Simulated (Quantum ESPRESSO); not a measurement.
# 2H-MoSe2 on 2H-MoS2, AA' stacking: a series in the field along the normal, part 2 of 4

Aim: how the results for 2H-MoSe2 on 2H-MoS2, AA' stacking change with the field along the normal.

Quantum ESPRESSO 7.5; plane-wave DFT, PBE, GBRV ultrasoft pseudopotentials.

So far. Step 2 (Variable-cell relaxation of the reference):  The last row is no step: it is a fresh SCF in the final cell with a new plane-wave basis, +0 meV from the row before.

## 3. Self-consistent run, 0 V/Å

The self-consistent run of this member.

Level of this step: plane-wave DFT, PBE, GBRV ultrasoft pseudopotentials (Quantum ESPRESSO 7.5).

m0.scf.in reads:

```
&control
  prefix = 'm0.scf'
  outdir = './out'
  pseudo_dir = './pseudo'
  calculation = 'scf'
  tprnfor = .true.
  tefield = .true.
  dipfield = .true.
/
&system
  ibrav = 0
  nat = 6
  ntyp = 3
  ecutwfc = 40
  ecutrho = 200
  occupations = 'smearing'
  smearing = 'fd'
  degauss = 0.002
  edir = 3
  emaxpos = 0.97
  eopreg = 0.04
  eamp = 0.0
  nbnd = 32
/
&electrons
  conv_thr = 1e-09
  mixing_beta = 0.4
  electron_maxstep = 120
  mixing_mode = 'plain'
/
ATOMIC_SPECIES
  S   32.0600  s_pbe_v1.4.uspp.F.UPF
  Mo  95.9500  mo_pbe_v1.uspp.F.UPF
  Se  78.9710  se_pbe_v1.uspp.F.UPF
CELL_PARAMETERS angstrom
  3.21497119400000 0.00000000000000 0.00000000000000
  -1.60748559700000 2.78424672600000 0.00000000000000
  0.00000000000000 0.00000000000000 26.99366141200000
ATOMIC_POSITIONS crystal
  S   0.333333333300 0.666666666700 0.324026343700
  Mo  0.000000000000 0.000000000000 0.381291358100
  S   0.333333333300 0.666666666700 0.438550597000
  Se  0.000000000000 0.000000000000 0.550817690300
  Mo  0.333333333300 0.666666666700 0.613735220100
  Se  0.000000000000 0.000000000000 0.676660514300
K_POINTS automatic
  12 12 1 0 0 0
```

The run is started by

```sh
$ OMP_NUM_THREADS=1 mpirun -n 4 pw.x -nk 4 -in m0.scf.in > m0.scf.out
```

The log of the run:

```text
[banner, memory and clock lines left out]
Program PWSCF v.7.5 starts
[citation notice left out]

[...]
bravais-lattice index     =            0
     lattice parameter (alat)  =       6.0754  a.u.
     unit-cell volume          =    1630.5841 (a.u.)^3
     number of atoms/cell      =            6
     number of atomic types    =            3
     number of electrons       =        52.00
     number of Kohn-Sham states=           32
     kinetic-energy cutoff     =      40.0000  Ry
     charge density cutoff     =     200.0000  Ry
     scf convergence threshold =      1.0E-09
     mixing beta               =       0.4000
     number of iterations used =            8  plain     mixing
     Exchange-correlation= SLA  PW   PBE  PBE
                           (   1   4   3   4   0   0   0)

[...]
PseudoPot. # 1 for S  read from file:
     ./pseudo/s_pbe_v1.4.uspp.F.UPF
     Pseudo is Ultrasoft + core correction, Zval =  6.0
     Generated by new atomic code, or converted to UPF format
     Using radial grid of  907 points,  6 beta functions with:
                l(1) =   0
                l(2) =   0
                l(3) =   1
                l(4) =   1
                l(5) =   2
                l(6) =   2
     Q(r) pseudized with  8 coefficients,  rinner =    1.300   1.300   1.300
                                                       1.300   1.300

     PseudoPot. # 2 for Mo read from file:
     ./pseudo/mo_pbe_v1.uspp.F.UPF
     Pseudo is Ultrasoft + core correction, Zval = 14.0
     Generated by new atomic code, or converted to UPF format
     Using radial grid of  889 points,  6 beta functions with:
                l(1) =   0
                l(2) =   0
                l(3) =   1
                l(4) =   1
                l(5) =   2
                l(6) =   2
     Q(r) pseudized with  6 coefficients,  rinner =    1.000   1.000   1.000
                                                       1.000   1.000

     PseudoPot. # 3 for Se read from file:
     ./pseudo/se_pbe_v1.uspp.F.UPF
     Pseudo is Ultrasoft + core correction, Zval =  6.0
     Generated by new atomic code, or converted to UPF format
     Using radial grid of  877 points,  6 beta functions with:
                l(1) =   0
                l(2) =   0
                l(3) =   1
                l(4) =   1
                l(5) =   2
                l(6) =   2
     Q(r) pseudized with  8 coefficients,  rinner =    1.300   1.300   1.300
                                                       1.300   1.300

     atomic species   valence    mass     pseudopotential
     S                 6.00    32.06000     S ( 1.00)
     Mo               14.00    95.95000     Mo( 1.00)
     Se                6.00    78.97100     Se( 1.00)

     No symmetry found

[...]
number of k points=    74  Fermi-Dirac smearing, width (Ry)=  0.0020
[...]
Dense  grid:    78067 G-vectors     FFT dimensions: (  27,  27, 240)

     Smooth grid:    55801 G-vectors     FFT dimensions: (  25,  25, 216)

     Initial potential from superposition of free atoms

     starting charge      51.9977, renormalised to      52.0000

     negative rho (up, down):  3.184E-03 0.000E+00

     Adding external electric field

     Computed dipole along edir(3) :
        Dipole                0.0004 Ry au,          0.0010 Debye
        Dipole field          0.0000 Ry au,

        Potential amp.       -0.0003 Ry
        Total length         48.9702 bohr

     Starting wfcs are   42 randomized atomic wfcs

     per-process dynamical memory:   121.1 Mb

     Self-consistent Calculation

     iteration #  1     ecut=    40.00 Ry     beta= 0.40
     Davidson diagonalization with overlap
     ethr =  1.00E-02,  avg # of iterations =  2.0

     Threshold (ethr) on eigenvalues was too large:
     Diagonalizing with lowered threshold

     Davidson diagonalization with overlap
     ethr =  6.43E-04,  avg # of iterations =  2.0

     negative rho (up, down):  3.251E-03 0.000E+00

     Adding external electric field

     Computed dipole along edir(3) :
        Dipole               -0.0095 Ry au,         -0.0242 Debye
        Dipole field         -0.0001 Ry au,

        Potential amp.        0.0072 Ry
        Total length         48.9702 bohr

     total energy              =    -414.29473899 Ry
     estimated scf accuracy    <       0.36780226 Ry

     iteration #  2     ecut=    40.00 Ry     beta= 0.40
[...]
negative rho (up, down):  3.230E-03 0.000E+00

[...]
Dipole                0.6326 Ry au,          1.6078 Debye
[...]
total energy              =    -414.01771493 Ry
     estimated scf accuracy    <       4.37219467 Ry

     iteration #  3     ecut=    40.00 Ry     beta= 0.40
[...]
negative rho (up, down):  3.169E-03 0.000E+00

[...]
Dipole               -0.1113 Ry au,         -0.2828 Debye
[...]
total energy              =    -413.72766653 Ry
     estimated scf accuracy    <      30.49832568 Ry

     iteration #  4     ecut=    40.00 Ry     beta= 0.40
[...]
negative rho (up, down):  3.170E-03 0.000E+00

[...]
Dipole                0.0114 Ry au,          0.0290 Debye
[...]
total energy              =    -414.40349540 Ry
     estimated scf accuracy    <       0.08365012 Ry

     iteration #  5     ecut=    40.00 Ry     beta= 0.40
[...]
negative rho (up, down):  3.195E-03 0.000E+00

[...]
Dipole                0.0089 Ry au,          0.0227 Debye
[...]
total energy              =    -414.40935882 Ry
     estimated scf accuracy    <       0.04311072 Ry

     iteration #  6     ecut=    40.00 Ry     beta= 0.40
[...]
negative rho (up, down):  3.216E-03 0.000E+00

[...]
Dipole               -0.0128 Ry au,         -0.0325 Debye
[...]
total energy              =    -414.41288442 Ry
     estimated scf accuracy    <       0.02565281 Ry

[...]
iteration # 16     ecut=    40.00 Ry     beta= 0.40
[...]
negative rho (up, down):  3.255E-03 0.000E+00

[...]
Dipole                0.0114 Ry au,          0.0291 Debye
[...]
total energy              =    -414.41574416 Ry
     estimated scf accuracy    <       0.00000003 Ry

     iteration # 17     ecut=    40.00 Ry     beta= 0.40
[...]
negative rho (up, down):  3.255E-03 0.000E+00

[...]
Dipole                0.0115 Ry au,          0.0293 Debye
[...]
total energy              =    -414.41574417 Ry
     estimated scf accuracy    <       0.00000002 Ry

     iteration # 18     ecut=    40.00 Ry     beta= 0.40
[...]
negative rho (up, down):  3.255E-03 0.000E+00

[...]
Dipole                0.0115 Ry au,          0.0293 Debye
[...]
total energy              =    -414.41574417 Ry
     estimated scf accuracy    <          1.1E-09 Ry

     iteration # 19     ecut=    40.00 Ry     beta= 0.40
[...]
negative rho (up, down):  3.255E-03 0.000E+00

[...]
Dipole                0.0114 Ry au,          0.0290 Debye
[...]
End of self-consistent calculation

          k = 0.0000 0.0000 0.0000 (  6895 PWs)   bands (ev):

   -59.3517 -58.5593 -33.4637 -33.2977 -33.2977 -32.7632 -32.4907 -32.4907
   -12.5150 -12.2671 -11.3701 -11.0738  -4.1518  -3.3461  -1.1402  -1.1402
    -0.5980  -0.0397  -0.0397   0.2451   0.2451   0.5501   1.2778   1.2778
     1.4892   2.2059   4.2389   4.2389   4.5230   4.5230   5.3302   5.3302

          k = 0.0000 0.0962 0.0000 (  6945 PWs)   bands (ev):

   -59.3495 -58.5571 -33.4592 -33.3208 -33.3030 -32.7584 -32.5134 -32.4958
   -12.4157 -12.1628 -11.3104 -11.0325  -4.0390  -3.2226  -1.3587  -1.0375
    -0.8765  -0.1962  -0.1642  -0.0214   0.3515   0.5684   1.1063   1.3138
     1.4929   2.0836   4.1287   4.3179   4.3934   4.4306   5.0219   5.0757

[...]
the Fermi energy is     2.6576 ev

!    total energy              =    -414.41574417 Ry
     estimated scf accuracy    <          8.5E-10 Ry
     smearing contrib. (-TS)   =      -0.00000000 Ry
     internal energy E=F+TS    =    -414.41574417 Ry

     The total energy is F=E-TS. E is the sum of the following terms:
     one-electron contribution =   -3076.32486728 Ry
     hartree contribution      =    1544.59713209 Ry
     xc contribution           =    -115.18235161 Ry
     ewald contribution        =    1232.49434163 Ry
     electric field correction =       0.00000100 Ry

     convergence has been achieved in  19 iterations

     negative rho (up, down):  3.255E-03 0.000E+00

     Forces acting on atoms (cartesian axes, Ry/au):

     atom    1 type  1   force =     0.00000000    0.00000000   -0.00444630
     atom    2 type  2   force =     0.00000002   -0.00000001   -0.00256071
     atom    3 type  1   force =     0.00000000   -0.00000000   -0.00001066
     atom    4 type  3   force =     0.00000001    0.00000000   -0.00005580
     atom    5 type  2   force =    -0.00000002    0.00000002    0.00200747
     atom    6 type  3   force =    -0.00000001   -0.00000001    0.00506600

     Total force =     0.007485     Total SCF correction =     0.000195

[...]
```

Run time: 3.1 min. Hardware: 4 MPI ranks of Arm Neoverse V1, shared host; peak memory 0.84 GiB; 12 min of CPU time.

Read from the output:

- free energy: -5638.4134 eV
- Fermi energy: 2.658 eV
- dipole along the normal: 0.006038 e·Å
- valence top, on the run's zero: 2.226 eV
- conduction bottom, on the run's zero: 3.083 eV
- gap by band count: 0.8561 eV

## 4. Potential by pp.x, 0 V/Å

plot_num = 11 writes the bare and Hartree potential, from which vacuum levels or, in a crystal, the mean potential are read.

m0.pot.in reads:

```
&inputpp
  prefix = 'm0.scf'
  outdir = './out'
  filplot = 'm0.pot.dat'
  plot_num = 11
/
```

The run is started by

```sh
$ OMP_NUM_THREADS=1 mpirun -n 4 pp.x -in m0.pot.in > m0.pot.out
```

The log of the run:

```text
[banner, memory and clock lines left out]
Program POST-PROC v.7.5 starts

          URL

     ./out/m0.scf.save/

     IMPORTANT: XC functional enforced from input :
     Exchange-correlation= PBE
                           (   1   4   3   4   0   0   0)
     Any further DFT definition will be discarded
     Please, verify this is what you really want

     negative rho (up, down):  3.255E-03 0.000E+00

     Adding external electric field

     Computed dipole along edir(3) :
        Dipole                0.0114 Ry au,          0.0290 Debye
        Dipole field          0.0001 Ry au,

        Potential amp.       -0.0086 Ry
        Total length         48.9702 bohr

     Calling punch_plot, plot_num =  11

     Adding external electric field

     Computed dipole along edir(3) :
        Dipole                0.0114 Ry au,          0.0290 Debye
        Dipole field          0.0001 Ry au,

        Potential amp.       -0.0086 Ry
        Total length         48.9702 bohr

     Writing data to file  m0.pot.dat
     Message from routine chdens:
     namelist plot not found or invalid, exiting
```

Run time: 1.2 s. Hardware: 4 MPI ranks; peak memory 0.1 GiB; 4.5 s of CPU time.

This step gave:

```
slope of the potential above                                          : 4.25e-5 eV/Å
upper vacuum line continued to the top atoms, over the valence top    : 5.203 eV
slope of the potential below                                          : -2.02e-5 eV/Å
lower vacuum line continued to the bottom atoms, over the valence top : 5.325 eV
vacuum level at the upper face over the valence top of the mesh       : 5.203 eV
vacuum level at the lower face over the valence top of the mesh       : 5.325 eV
```

The potential energy, planar mean oscillates, so the rows of the table below give means over windows of 1 Å about each position, cut where the curve ends. Its maxima inside the range that stand out by 2 % of the span (Å: eV): 9.4: -6.40, 11.1: -6.43, 13.3: 4.26, 15.6: -4.98, 17.4: -4.98. Its minima: 8.8: -13.5, 10.3: -26.9, 11.8: -13.6, 14.8: -17.2, 16.5: -26.3, 18.2: -17.2.

Electrostatic potential energy of an electron, with the sawtooth; zero at the highest filled level of the SCF mesh. Table of potential energy, planar mean by z; means over each step:

| z (Å) | potential energy, planar mean (eV) |
| --- | --- |
| 0 | 5.32 |
| 1 | 5.33 |
| 2 | 5.33 |
| 3 | 5.33 |
| 4 | 5.33 |
| 5 | 5.32 |
| 6 | 5.31 |
| 7 | 5.02 |
| 8 | -0.973 |
| 9 | -10.5 |
| 10 | -19.1 |
| 11 | -11.7 |
| 12 | -9.67 |
| 13 | 3.07 |
| 14 | -0.689 |
| 15 | -13.5 |
| 16 | -12.9 |
| 17 | -15.6 |
| 18 | -12.5 |
| 19 | -2.89 |
| 20 | 4.74 |
| 21 | 5.18 |
| 22 | 5.20 |
| 23 | 5.20 |
| 24 | 5.20 |
| 25 | 5.20 |
| 26 | 5.21 |

[end of part 2 of 4]

[Logs are printed without paths, hosts, clocks, repeated set-up lines and the standing remarks that a program may print on its own settings, such as how far it seeks lower states.]

[Hosts, paths, dates, database ids (printed as entryN), source tags and the programs' standing remarks are cut or masked in the printed files.]

[Maps of the electrostatic potential energy from the unnamed code leave out the sawtooth potential of an applied field or a dipole correction, so their vacuum need not be flat; planar profiles and work functions include it.]
